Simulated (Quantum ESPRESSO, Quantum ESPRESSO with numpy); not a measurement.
# Strain and the band edges of GeCl2 (invented, CdI2 type), part 2 of 2

What does a small strain do to the gap and valleys of GeCl2 (invented, CdI2 type)? The cell was relaxed beforehand at this level; its volume lies 15.0 % over that of the starting entry.

Quantum ESPRESSO 7.5; DFT PBEsol, scalar-relativistic, plane waves, GBRV ultrasoft pseudopotentials.

So far. Step 2 (Ground state): At this level the gap is 2.34 eV on the k-mesh of the self-consistent run, which can miss the band edges. Step 3 (Effective masses): The refined gap is 2.342 eV, within a few meV of the value on the ground-state mesh.

## 14. Ground state of the strained cell: along z, -1 %

The cell differs from the one that the last finished run ended in (c 6.299 → 6.174 Å).

relax.in reads:

```
&CONTROL
  calculation   = 'relax'
  prefix        = 'x'
  outdir        = './tmp'
  pseudo_dir    = './pseudo'
  tprnfor       = .true.
  tstress       = .true.
  forc_conv_thr = 1.5d-04
  etot_conv_thr = 1.0d-06
  nstep         = 40
/
&SYSTEM
  ibrav       = 0
  nat         = 3
  ntyp        = 2
  ecutwfc     = 45.0
  ecutrho     = 270.0
  occupations = 'fixed'
  nbnd        = 16
/
&ELECTRONS
  conv_thr         = 1.0d-10
  mixing_beta      = 0.7
  electron_maxstep = 100
/
&IONS
/
ATOMIC_SPECIES
 Ge     72.6300  Ge.upf
 Cl     35.4500  Cl.upf
CELL_PARAMETERS angstrom
     3.851353676    0.000000000    0.000000000
    -1.925676838    3.335370122    0.000000000
     0.000000000    0.000000000    6.174266450
ATOMIC_POSITIONS crystal
 Ge     0.000000000   0.000000000   0.000000000
 Cl     0.333333333   0.666666667   0.235286238
 Cl     0.666666667   0.333333333   0.764713762
K_POINTS automatic
 6 6 4 0 0 0
```

Started as:

```
OMP_NUM_THREADS=1 mpirun -n 4 pw.x -nk 4 -in relax.in > relax.out
```

Elapsed: 35 s, on 4 MPI ranks of Arm Neoverse V1, shared host; peak memory 0.15 GiB.

The relaxation ends 0.3 meV an atom lower, with a largest force of 9.7e-5 eV/Å.

## 15. Strained cell: along z, -1 %

bands.in reads:

```
&CONTROL
  verbosity = 'high'
  calculation   = 'bands'
  prefix        = 'x'
  outdir        = './tmp'
  pseudo_dir    = './pseudo'
/
&SYSTEM
  nbnd = 20
  ibrav       = 0
  nat         = 3
  ntyp        = 2
  ecutwfc     = 45.0
  ecutrho     = 270.0
  occupations = 'fixed'
/
&ELECTRONS
  diago_full_acc = .true.
  diago_thr_init = 1.0d-9
  conv_thr         = 1.0d-10
  mixing_beta      = 0.7
  electron_maxstep = 100
/
ATOMIC_SPECIES
 Ge     72.6300  Ge.upf
 Cl     35.4500  Cl.upf
CELL_PARAMETERS angstrom
     3.851353676    0.000000000    0.000000000
    -1.925676838    3.335370122    0.000000000
     0.000000000    0.000000000    6.174266450
ATOMIC_POSITIONS crystal
 Ge     0.000000000   0.000000000   0.000000000
 Cl     0.333333333   0.666666667   0.237576505
 Cl     0.666666667   0.333333333   0.762423495
K_POINTS crystal
 2
   0.000000000  0.000000000  0.500000000 1
   0.333333333  0.333333333  0.500000000 1
```

Started as:

```
OMP_NUM_THREADS=1 mpirun -n 4 pw.x -nk 4 -in bands.in > bands.out
```

Elapsed: 1.6 s, on 4 MPI ranks; peak memory 0.15 GiB.

From the highest filled level of the list; bands 1 to 14 are filled. Levels at the listed points:

| k1 | k2 | k3 | band 12 (eV) | band 13 (eV) | band 14 (eV) | band 15 (eV) | band 16 (eV) | band 17 (eV) |
| --- | --- | --- | --- | --- | --- | --- | --- | --- |
| 0 | 0 | 0.5 | -1.969 | -1.969 | -0.3708 | 2.326 | 3.849 | 3.849 |
| 0.3333 | 0.3333 | 0.5 | -1.893 | -1.893 | 0 | 4.237 | 4.237 | 4.928 |

## 16. Deformation potentials

Levels of different cells share no zero. Differences between bands need none; single edges are taken against the potential at the nuclei and a deep semicore band.

This step: DFT PBEsol, scalar-relativistic, plane waves, GBRV ultrasoft pseudopotentials (Quantum ESPRESSO with numpy post-processing).

Numbers from this step:

| Property | Result |
| --- | --- |
| modulus for uniform scaling (Voigt) | 13.2 GPa |
| conduction volume potential | -1.62 eV, from the deepest semicore band |
| valence volume potential | 0.24 eV, from the deepest semicore band |
| longitudinal constants | 41.7, 41.7, 4.4 GPa, along x, y and z of the run's Cartesian frame, ions relaxed |
| effective acoustic potentials | 1.95, 1.07 eV, electrons and holes, as the scattering model takes them: the volume part, with a shear part where a uniaxial potential or b and d were obtained; below cubic symmetry the r.m.s. over the strain directions that were run, each counted once |
| bulk modulus | 4.1 GPa |
| volume deformation potential of the gap | -1.86 eV, dE_gap/dlnV |
| pressure coefficient of the gap | -261.6 meV/GPa |

Central differences at +-0.01; hydro per unit volume strain; mean over a degenerate set; potential at the nuclei: smooth potential under a Gaussian of 0.2 Å, mean over atoms; neither reference gives absolute potentials. Deformation, by row:

| strain | band | point | kx (Å⁻¹) | ky (Å⁻¹) | kz (Å⁻¹) | dE/d(strain), from the electrostatic potential at the nuclei (eV) | the same from the deepest semicore band (eV) | lowest branch less the mean (eV) | highest branch less the mean (eV) |
| --- | --- | --- | --- | --- | --- | --- | --- | --- | --- |
| hydro | conduction | A | 0 | 0 | -0.504 | -2.678 | -1.62 | - | - |
| hydro | valence | H | 0.544 | -0.942 | -0.504 | -0.818 | 0.24 | - | - |
| xx | conduction | A | 0 | 0 | -0.504 | -4.176 | -2.731 | - | - |
| xx | valence | H | 0.544 | -0.942 | -0.504 | -0.464 | 0.98 | - | - |
| zz | conduction | A | 0 | 0 | -0.504 | 0.252 | 0.402 | - | - |
| zz | valence | H | 0.544 | -0.942 | -0.504 | -1.294 | -1.144 | - | - |

One per cent more volume, by uniform scaling, moves the gap of 2.34 eV by -19 meV.

## 17. Summary of results

```json
{
 "modulus for uniform scaling (Voigt)": "13.2 GPa",
 "conduction volume potential": "-1.62 eV, from the deepest semicore band",
 "valence volume potential": "0.24 eV, from the deepest semicore band",
 "longitudinal constants": "41.7, 41.7, 4.4 GPa, along x, y and z of the run's Cartesian frame, ions relaxed",
 "effective acoustic potentials": "1.95, 1.07 eV, electrons and holes, as the scattering model takes them: the volume part, with a shear part where a uniaxial potential or b and d were obtained; below cubic symmetry the r.m.s. over the strain directions that were run, each counted once",
 "bulk modulus": "4.1 GPa",
 "volume deformation potential of the gap": "-1.86 eV, dE_gap/dlnV",
 "pressure coefficient of the gap": "-261.6 meV/GPa"
}
```

In words: The gap changes by -1.86 eV per unit of uniform volume strain, and by -262 meV per GPa of hydrostatic pressure. Uniform shrinking of the cell opens the gap. Pressure strains the axes unevenly, the soft one most, so the pressure coefficient follows from the strain along each axis and is not the volume potential over the bulk modulus. Differences between bands need no reference. Shifts of a single edge depend on the reference, and neither one used here is absolute. Spin–orbit coupling is left out, which can shift and split bands of the heavier elements. The structure was built on a prototype and is not known to exist; its stability against other structures was not tested. If the crystal is layered, the relaxed spacing and all that follows from it lack the dispersion forces that bind the layers. Below cubic symmetry pressure strains the axes unequally, so the pressure coefficient is built from the potentials along the axes and differs from −a/B.

[Launcher and loader lines and one remark on files are left out of these logs.]

[Logs are printed without paths, hosts, clocks, repeated set-up lines and the standing remarks that a program may print on its own settings, such as how far it seeks lower states.]

[Hosts, paths, dates, database ids (printed as entryN), source tags and the programs' standing remarks are cut or masked in the printed files.]
